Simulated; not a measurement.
# Phonon-limited resistivity of NbCr2 in the C11b ordering, part 2 of 5

How good a conductor is NbCr2 in the C11b ordering when only phonons scatter, and how much computing does the answer need?

DFT PBEsol, scalar-relativistic, plane waves, PAW.

So far. Step 2 (Rough relaxation): The largest force is now 8.4e-4 eV/Å and the largest stress component 0.0071 GPa. The relaxed cell has a = 2.968, c = 9.070 Å (conventional setting).

The structure was built from a prototype and need not be the compound's stable phase.

### 3. Relaxing cell and atoms

The structure is brought to rest under this functional.

File input.yaml:

```yaml
crystal:
  lattice:
    - [2.967920883, 0.0, 0.0]
    - [0.0, 2.967920883, 0.0]
    - [1.4839604415, 1.4839604415, 4.5350192437]
  atoms:
    - { symbol: Nb, position: [0.0, 0.0, 0.0] }
    - { symbol: Cr, position: [0.6764418807, 0.6764418807, 0.6471162386] }
    - { symbol: Cr, position: [0.3235581193, 0.3235581193, 0.3528837614] }
kpoints:
  mp_grid: { grid: [10, 10, 10] }
hamiltonian:
  xc: pbesol
scf:
  occupations: { method: gaussian, width: 0.1 }
output:
  forces: true
  stress: true
  eigenvalues: true
  write_density: true
  write_potential: true
  elf: true
  volumetric_format: npy
relax:
  adjacent_minimum: "off"
  f_tol: 0.005
  max_steps: 80
  cell: { stress_tol: 0.05 }
```

Launch:

```console
$ dft run input.yaml --threads 4 --pin off --max-ram 8192MiB --backend cpu --events-out ev --progress --plain --runs-dir out
```

Numbers of over 12 decimals in the logs are rounded to 6 here.

The log of the run:

```text
[the first part of the log is left out]
  E_paw        = -5352.805101  (= ΣΔE_a)
  E_vpaw       = -588.248331  (= ΣTr[D̂ρ^β])
  E_aug_tail   = 0.000712  (compensation charges beyond the density's cutoff)
  E_ewald      = -4902.486312
  E_core_change = 0.508708  (= ΣΔE_core)
  E_smearing   = -0.007865  (= −TS)
  E_closure    = 0.000000  (closes the sum)
  Σ components = -11193.584989   (vs F -11193.584989, Δ=0.00e0)
--- Forces (eV/Å), atoms counted from 1 ---
  atom   1  Nb     0.00000000     0.00000000     0.00000000
  atom   2  Cr    -0.00000000    -0.00000000     0.00064191
  atom   3  Cr     0.00000000     0.00000000    -0.00064191
  max |Σ_I F_I| component: 1.08e-19 eV/Å
--- Stress (GPa, compression-positive) ---
       -0.007595      -0.000000      -0.000000
       -0.000000      -0.007595       0.000000
       -0.000000       0.000000      -0.012754
  P = ⅓ Tr σ = -0.0093 GPa (-0.093 kbar)
--- Band table (eV; the first three rows and the last of 102) ---
[...]
--- Relaxed structure (4 steps of the walk, 4 accepted, 1 SCFs on fresh bases) ---
[...]
cell:  # Å, volume = 39.9828 Å³
    - [2.971436, 0, 0]
    - [0, 2.971436, 0]
    - [1.485718, 1.485718, 4.528352]
  atoms:
    - { symbol: Nb, position: [0, 0, 0] }
    - { symbol: Cr, position: [0.676159, 0.676159, 0.647681] }
    - { symbol: Cr, position: [0.323841, 0.323841, 0.352319] }
```

Wall time 6 s (4 threads of Intel Xeon Platinum 8375C at 2.90GHz (Ice Lake), shared host); peak memory 0.5 GiB; 22 s of CPU time.

The steps of the relaxation:

```csv
step,energy less that of the first step (eV),largest force component (eV/Å),pressure (GPa),volume (Å³)
1,0.0000,0.0367,0.21,39.95
2,-0.0001,0.0336,0.01,39.98
3,-0.0002,0.0065,-0.03,39.99
4,-0.0002,0.0006,-0.01,39.98
5,-0.0002,0.0006,-0.01,39.98
```

The log counts 1 steps on a newly chosen plane-wave basis, not all of them marked here; energy and pressure can jump at such steps.

```csv
"conventional cell, symmetrised",before,after,change
a (Å),2.968,2.971,+0.1 %
b (Å),2.968,2.971,+0.1 %
c (Å),9.070,9.057,-0.1 %
volume (Å³/atom),13.32,13.33,+0.1 %
```

The relaxed structure:

```cif
data_structure
_symmetry_space_group_name_H-M 'P 1'
_symmetry_Int_Tables_number 1
_cell_length_a 2.9714
_cell_length_b 2.9714
_cell_length_c 4.9921
_cell_angle_alpha 72.686
_cell_angle_beta 72.686
_cell_angle_gamma 90.000
_cell_volume 39.98
loop_
_atom_site_label
_atom_site_type_symbol
_atom_site_fract_x
_atom_site_fract_y
_atom_site_fract_z
_atom_site_occupancy
Nb1 Nb 0.00000 0.00000 0.00000 1
Cr2 Cr 0.67616 0.67616 0.64768 1
Cr3 Cr 0.32384 0.32384 0.35232 1
```

Numbers from this step:

| Item | Value |
| --- | --- |
| pressure | -0.009314 GPa |
| volume per atom | 13.33 Å³ |

Valence density in the ac plane of the conventional cell at fractional y = 0.000, with atoms of Nb and Cr within 0.2 Å of it. It is the smooth field of the valence electrons, not physical close to the nuclei.

Ten steps, logarithmic in the rise over the least value, from '_' (0 e/Å³) to '@' (21 e/Å³), each cell a mean:
```
******++--..______..--++****
++++==--..__________::--==++
::::..________________....::
____________________________
____________________________
==--::..______________..--==
%%##**==..__________::==**%%
@@@@##++::__________--**%%@@
%%%%**==..__________::++##%%
====--..____________..::--==
____________________________
____________________________
____________________________
::....________________......
****++--..__________..--++**
@@@@##++::__________::++##@@
@@@@##++::__________::++##@@
****++--..__________..--++**
::....________________....::
____________________________
____________________________
----::..____________..::----
****++==::..______..::==++**
******++--..______..==++****
```
Columns run along a (3.0 Å), rows up along c (9.1 Å), edges of the conventional cell, whose origin can differ from the input's. Atoms in or near the plane, at fractional coordinates: Nb at (0.00, 0.00), Cr at (0.00, 0.32), Cr at (0.00, 0.68).

Electrostatic potential energy in the ac plane of the conventional cell at fractional y = 0.000, with atoms of Nb and Cr within 0.2 Å of it. With pseudopotentials it is smooth inside the atoms' cores, unlike the true potential.

Values in eV, 24 rows by 14 columns, each cell a mean:
```
-47 -46 -42 -23  -1  11  17  18  16  10  -6 -29 -43 -46
-31 -26 -16  -1  10  16  19  19  18  15   8  -5 -18 -28
  5   7  10  15  18  19  20  20  20  19  17  14  10   6
 18  18  19  20  20  21  21  21  21  20  20  19  19  18
 16  16  18  19  20  21  21  21  21  20  20  19  18  16
 -5  -3   3  11  17  19  21  21  20  19  16  10   2  -4
-21 -20 -16  -5   9  17  20  21  19  16   6  -9 -17 -21
-21 -22 -21 -13   3  15  19  20  19  13  -1 -16 -22 -22
-22 -21 -17  -7   8  17  20  20  19  16   5 -10 -18 -21
 -8  -5   1  10  16  19  20  20  20  18  15   8   0  -6
 15  16  17  18  19  19  19  19  19  19  19  18  17  15
 21  21  21  20  19  19  18  18  18  19  20  20  21  21
 19  20  20  20  19  19  18  18  18  19  19  20  20  20
  6   8  12  16  18  19  19  20  19  19  18  15  11   8
-17 -15  -9   2  13  18  20  20  20  17  11  -1 -10 -16
-22 -22 -20 -12   4  15  19  20  19  14   0 -15 -21 -22
-22 -22 -20 -12   4  15  19  20  19  14   0 -15 -21 -22
-17 -15  -9   2  13  18  20  21  20  18  11  -1 -10 -16
  6   8  12  16  19  20  21  21  21  20  18  15  11   8
 18  19  19  20  20  21  21  21  21  21  20  20  19  19
 15  15  17  18  19  20  21  21  20  20  19  18  16  15
 -9  -5   1   9  15  18  20  20  19  18  14   7   0  -6
-43 -40 -30 -12   5  14  18  19  17  13   1 -16 -32 -41
-47 -47 -46 -28  -5  10  16  17  15   8 -10 -34 -46 -47
```
Columns run along a (3.0 Å; values clipped at the 3rd and 97th percentile), rows up along c (9.1 Å), edges of the conventional cell, whose origin can differ from the input's. Atoms in or near the plane, at fractional coordinates: Nb at (0.00, 0.00), Cr at (0.00, 0.32), Cr at (0.00, 0.68).

ELF in the ac plane of the conventional cell at fractional y = 0.000, with atoms of Nb and Cr within 0.2 Å of it. It is the smooth field of the valence electrons, not physical close to the nuclei.

Ten even steps from '0' (0.14) to '9' (0.93), each cell a mean:
```
46762111113675
66531133211356
11112344432111
11233433343321
01233333333211
11101233321011
87520123200257
99730023100489
87520134210367
21111344321112
00123333333210
44443211123444
22333222223332
00012333332100
54311234320134
98730023200479
99730023100479
54310133210135
00012333332100
12234433344322
01123344433211
33211234321123
67642122112577
14663001014763
```
Columns run along a (3.0 Å), rows up along c (9.1 Å), edges of the conventional cell, whose origin can differ from the input's. Atoms in or near the plane, at fractional coordinates: Nb at (0.00, 0.00), Cr at (0.00, 0.32), Cr at (0.00, 0.68).

The largest force is now 6.4e-4 eV/Å and the largest stress component 0.013 GPa.

### 4. Tight relaxation

Residual forces and stress shift phonon frequencies, so the cell is relaxed again, with tight thresholds and the mesh and smearing of this input.

File input.yaml:

```yaml
crystal:
  lattice:
    - [2.9714356714, 0.0, 0.0]
    - [0.0, 2.9714356714, 0.0]
    - [1.4857178357, 1.4857178357, 4.5283515779]
  atoms:
    - { symbol: Nb, position: [0.0, 0.0, 0.0] }
    - { symbol: Cr, position: [0.6761592996, 0.6761592996, 0.6476814007] }
    - { symbol: Cr, position: [0.3238407004, 0.3238407004, 0.3523185993] }
kpoints:
  mp_grid: { grid: [10, 10, 10] }
hamiltonian:
  xc: pbesol
scf:
  occupations: { method: methfessel_paxton, width: 0.2 }
output:
  forces: true
  stress: true
  eigenvalues: true
relax:
  adjacent_minimum: "off"
  f_tol: 0.001
  max_steps: 60
  cell: { stress_tol: 0.01 }
```

The log of the run:

```text
[the first part of the log is left out]
  E_paw        = -5352.793764  (= ΣΔE_a)
  E_vpaw       = -588.229832  (= ΣTr[D̂ρ^β])
  E_aug_tail   = 0.000711  (compensation charges beyond the density's cutoff)
  E_ewald      = -4902.633005
  E_core_change = 0.508708  (= ΣΔE_core)
  E_smearing   = 0.003746  (= −TS)
  E_closure    = 0.000000  (closes the sum)
  Σ components = -11193.580476   (vs F -11193.580476, Δ=0.00e0)
--- Forces (eV/Å), atoms counted from 1 ---
  atom   1  Nb    -0.00000000     0.00000000     0.00000000
[...]
-0.000000      -0.001140       0.000000
       -0.000000       0.000000       0.001285
  P = ⅓ Tr σ = -0.0003 GPa (-0.003 kbar)
--- Band table (eV; the first three rows and the last of 102) ---
[...]
--- Relaxed structure (4 steps of the walk, 4 accepted, 1 SCFs on fresh bases) ---
[...]
cell:  # Å, volume = 39.9815 Å³
    - [2.971523, 0, 0]
    - [0, 2.971523, 0]
    - [1.485762, 1.485762, 4.527945]
  atoms:
    - { symbol: Nb, position: [0, 0, 0] }
    - { symbol: Cr, position: [0.676124, 0.676124, 0.647752] }
    - { symbol: Cr, position: [0.323876, 0.323876, 0.352248] }
```

Elapsed: 5.4 s, on 4 threads; peak memory 0.48 GiB; 19 s of CPU time.

Little changed from the start: no atom moved by 0.005 Å and no cell edge by 0.1 %.

Numbers from this step:

```
pressure : -3.31e-4 GPa
```

The largest force is now 2.5e-5 eV/Å and the largest stress component 0.0013 GPa, small enough for phonons.

### 5. Phonons: q 2×2×2, k 6×6×6

Couplings are defined for a stable lattice alone, so phonons come first.

File input.yaml:

```yaml
crystal:
  lattice:
    - [2.9715233265, 0.0, 0.0]
    - [0.0, 2.9715233265, 0.0]
    - [1.4857616632, 1.4857616632, 4.5279450903]
  atoms:
    - { symbol: Nb, position: [0.0, 0.0, 0.0] }
    - { symbol: Cr, position: [0.6761239291, 0.6761239291, 0.6477521418] }
    - { symbol: Cr, position: [0.3238760709, 0.3238760709, 0.3522478582] }
kpoints:
  mp_grid: { grid: [6, 6, 6] }
hamiltonian:
  xc: pbesol
scf:
  occupations: { method: methfessel_paxton, width: 0.2 }
output:
  eigenvalues: true
phonons:
  method: dfpt
  qmesh: [2, 2, 2]
  temperatures: { t_max: 1000, t_step: 50 }
  qpath:
    path:
      - [[0.0, 0.0, 0.0], [0.5, 0.5, 0.5], [0.5, 0.5, 0.75], [0.5, 0.0, 0.5], [0.0, 0.0, 0.0], [0.0, 0.0, 0.5], [0.44616484, 0.0, 0.72308242]]
      - [[0.55383516, 0.0, 0.27691758], [0.0, 0.0, 0.0]]
      - [[0.5, 0.5, 0.5], [0.55383516, 0.44616484, 0.5]]
      - [[0.44616484, 0.44616484, 0.94616484], [0.0, 0.0, 0.5]]
    npoints: 10
```

The log of the run:

```text
[...]
Crystal: 3 atoms, lattice volume = 39.982 Å³
Basis set: ecut = 420 eV, 747 PW (Γ), exchange–correlation on 72×72×72 points (8 copies of the dense FFT grid, shifted against one another)
Bands: 25, of which v1, the nominal top of the filled ones, is band 21 counted from 1 (20 counted from 0)
Symmetry: 16 space group operations
k-points: 30 of 216
[...]
SCF iter   1: F=—  HF=-11193.563571 eV  |F-HF|=—  |Δ(HF+E_count)|=         —  Δρ=9.28e-3  dr2=1.88e-2  ethr=1.77e-3  ⟨swp⟩=4.6  Hψ=5293  notcnv=0
automatic band count: the SCF goes on with 29 bands, as 25 were too few: they end inside the smearing window of the response
[...]
SCF iter   2: F=—  HF=-11193.559714 eV  |F-HF|=—  |Δ(HF+E_count)|=   3.86e-3  S|Δr|=    0.00e0  Δρ=3.70e-3  dr2=4.19e-3  ethr=4.59e-5  ⟨swp⟩=2.1  Hψ=1286  notcnv=0
[...]
SCF iter   9: F=-11193.558887 eV  HF=-11193.558887 eV  |F-HF|=3.64e-12  |Δ(HF+E_count)|=  2.55e-11  S|Δr|=    0.00e0  Δρ=1.41e-7  dr2=7.30e-12  ethr=1.00e-12  ⟨swp⟩=6.9  Hψ=3730  notcnv=0
SCF 1 converged in 9 iterations: F = -11193.558887 eV  dr2 = 7.30e-12
[...]
phonons: the bands overlap, so this run is a metal and interpolates without the dipole-dipole term. If the crystal is really an insulator or semiconductor, its LO-TO splitting is missing
NSCF: frozen V_eff on 30 k-points
[...]
DFPT response loops at q = (0, 0, 0) (fractional): preconditioner auto → Kerker (q_TF=auto, 2.740 Å⁻¹) (partly filled bands, converged f_vac=0.000); β = 1.00, the filter's whole step (`scf.mixing.beta` (0.50) is not read by the response loops under this deck's `scf.mixing.preconditioner`; to damp them name `kerker` or `kerker_dos`, under which they read `scf.mixing.beta`, and type it under 1.00, their step now; both keys bind the ground state too); Broyden in place of MSR1
[...]
SCF converged after 9 iterations
Stability not checked: this state was not tested for a lower state beside it, because cold or Methfessel-Paxton smearing, or corrected tetrahedra, fill the levels in a way that the test cannot read (fill_not_monotonic; see scf.lower_state_search)
Free energy (F): -11193.558887 eV
[...]
Internal energy: -11193.554958 eV  (E = F + TS)
E sigma→0 (E₀):  -11193.557905 eV
Entropy (-TS):   -0.003929 eV (-1.310 meV/atom)
Fermi energy:    19.152456 eV
[...]
--- Band table (eV; the first three rows and the last of 30) ---
  k-point 0: bands = [... 17 lower, 18.6407, 18.6726, 18.6726, 19.9060, 19.9060, 20.8397, 20.9173, 20.9303, ... 4 higher]
  k-point 1: bands = [... 17 lower, 18.6659, 18.6659, 18.7029, 19.5252, 19.5252, 20.6166, 20.7644, 20.9002, ... 4 higher]
  k-point 2: bands = [... 17 lower, 18.6742, 18.6742, 18.8512, 19.0522, 19.0522, 19.9944, 20.4578, 20.7952, ... 4 higher]
  k-point 29: bands = [... 17 lower, 17.4486, 17.6051, 19.2041, 20.2795, 20.4293, 20.6585, 20.6751, 20.7501, ... 4 higher]
--- Phonons (Γ-DFPT): 4 representative perturbations + reference (Σ response iterations 13) ---
  ASR residual: 1.856e-4 → 0.000e0 eV/Å²; symmetrization residual: 2.908e-6 eV/Å²
  ASR residual per site (eV/Å²): 4.06e-5 1.86e-4 1.86e-4
  Γ frequencies (cm⁻¹): 0.00 0.00 0.00 217.37 217.37 229.01 229.01 291.26 315.95
--- Phonons (arbitrary-q DFPT): 4 irreducible q on the 2×2×2 mesh ---
  q = [0.0000, 0.0000, 0.0000] (star 1, of the zone-centre solve; hermiticity 3.80e-7, symmetrization 1.26e-10): 0.00 0.00 0.00 217.37 217.37 229.01 229.01 291.26 315.95
  q = [0.0000, 0.0000, -0.5000] (star 1, 4 solved perturbations in 152 linear systems a pass and spin channel, the states on 46 of 216 k-point pairs; hermiticity 6.32e-7, symmetrization 9.60e-10): 97.78 97.78 124.48 124.48 222.76 226.80 274.15 274.15 331.61
  q = [0.0000, -0.5000, 0.0000] (star 4, 6 solved perturbations on 68 of 216 k-point pairs; hermiticity 9.00e-5, symmetrization 1.07e-4): 133.44 148.58 166.49 207.66 232.63 240.79 286.58 287.14 299.69
[...]
sum rule: each row above includes the acoustic sum rule's correction from the zone centre's row sums; it moved no ω² by more than (0.99 cm⁻¹)²
  mesh force constants: q→R imaginary residual 1.91e-17; ASR residual 1.856e-4 → 0.000e0 eV/Å²; symmetrization residual 7.105e-15 eV/Å²
  interpolated dispersion: 94 rows × 9 modes
  density of states and harmonic sums: on the 22×22×14 q-mesh, interpolated from the force constants of a 2×2×2 supercell (no non-analytic term)
  largest difference from the sums on the solved wave vectors: F 6.06e-2 eV, S 9.29e-5 and C_V 3.23e-5 eV/K
  zero-point energy: 0.124529 eV/cell   skipped modes (ω ≤ 0): 3   left out of the sums: 4.92e-5 of the cell's modes: C_V's classical limit lies that fraction below 3 k_B per atom; for a crystal, a wire or a layer, F and S can be off by more, and a phonons.interpolated_qmesh denser along its periods is the remedy for the sampling
```

Elapsed: 21 s, on 4 threads; peak memory 0.7 GiB.

Numbers from this step:

```
zero point energy                                                              : 0.1245 eV/cell
share of imaginary modes in the plain interpolation between solved wavevectors : 0
highest frequency, solved or plainly interpolated                              : 331.6 cm⁻¹
Debye temperature (second moment)                                              : 428 K
```

Solved on the 2×2×2 mesh alone; all other wavevectors are interpolated. The phonon branches at the labelled points (cm⁻¹):

```csv
point,branch 1,branch 2,branch 3,branch 4,branch 5,branch 6,branch 7,branch 8,branch 9
Γ,0,0,0,217,217,229,229,291,316
halfway,111,168,196,218,246,250,257,278,280
X,176,223,235,251,252,262,266,279,287
halfway,176,224,233,252,254,262,264,281,286
P,176,228,228,251,259,259,262,284,284
halfway,162,199,207,232,246,246,279,280,283
N,133,149,166,208,233,241,287,287,300
halfway,49,91,190,200,228,232,262,284,297
Γ,0,0,0,217,217,229,229,291,316
halfway,53,53,129,171,171,261,261,276,324
M,98,98,124,124,223,227,274,274,332
halfway,118,151,169,175,228,229,242,295,308
S,140,164,178,194,214,256,271,288,306
jump to S0,140,164,178,194,214,256,271,288,306
halfway,42,83,204,205,224,247,253,288,292
Γ,0,0,0,217,217,229,229,291,316
jump to X,176,223,235,251,252,262,266,279,287
halfway,176,222,235,251,251,262,265,279,287
R,177,221,235,249,250,263,264,279,285
jump to G,177,221,235,249,250,263,264,279,285
halfway,169,171,184,208,226,236,264,275,293
M,98,98,124,124,223,227,274,274,332
```

The phonon branches as a text plot (rows in cm⁻¹; labels by their first letter):

```
    325 |                            ******                    **
    311 |***                     ****      * **     ***      **
    297 |** **            *******  **       *  *****  *     *
    283 |  ************************  **   ** ********* *****
    268 |      **********       *      ****   *  *     **** *****
    254 |     ***********     ** *   ***   * *******   *****
    240 |  **** *  *   ******* *  * *       *    * *** ******
    226 |***   * ******* * *********    *****  ** ******** ******
    212 |********       * ****** ****         * ** **** *** *
    198 |     **         *    ***    *       * *  *       **
    184 |                **     *           ******         ***
    170 |    **  ******** ****        **   * **    *   ********
    156 |       *        **               ***  *             **
    142 |    *             ***         *   * ** *             **
    128 |   *  *            ***  *    * *** *  *    *         * *
    114 |   * *                *           *     *             *
    100 |                               ***     * *             *
     86 |  * *                * * *  *           *   *
     72 |  *                   *       *
     58 |   *                    *    *           **
     44 | **                    * **                * *
     30 |                           **             * *
     16 | *                      ****               * *
      2 |*                         *                 **
         Γ         X P      N       Γ   M     S|S    Γ|R|G      M
```

Lowest modes at the softest wavevector of the mesh. The modes at q = (0.000, 0.000, 0.500) (shares of kinetic energy by element, %):

```csv
mode,frequency (cm⁻¹),Nb %,Cr %
1,97.8,77,23
2,97.8,77,23
3,124.5,0,100
4,124.5,0,100
5,222.8,99,1
6,226.8,0,100
```

Displacements in mode 1 (97.8 cm⁻¹), the largest set to 1, in the home cell (x, y, z of the real part, then of the imaginary part):
```
Nb1  1.00  0.14  0.00  0.01 -0.08  0.00
Cr2 -0.52 -0.07  0.00 -0.01  0.04  0.00
Cr3  0.52  0.07  0.00  0.01 -0.04  0.00
```

Displacements in mode 3 (124.5 cm⁻¹), the largest set to 1, in the home cell:
```
Nb1  0.00  0.00  0.00
Cr2  1.00 -0.25  0.00
Cr3  1.00 -0.25  0.00
```

Among the solved wavevectors the lowest mode, translations apart, is 97.8 cm⁻¹, so these are real on this k mesh.

(Continued in part 3 of 5.)

[Logs are printed without paths, hosts, clocks, repeated set-up lines and the standing remarks that a program may print on its own settings, such as how far it seeks lower states.]

[Hosts, paths, dates, database ids (printed as entryN), source tags and the programs' standing remarks are cut or masked in the printed files.]
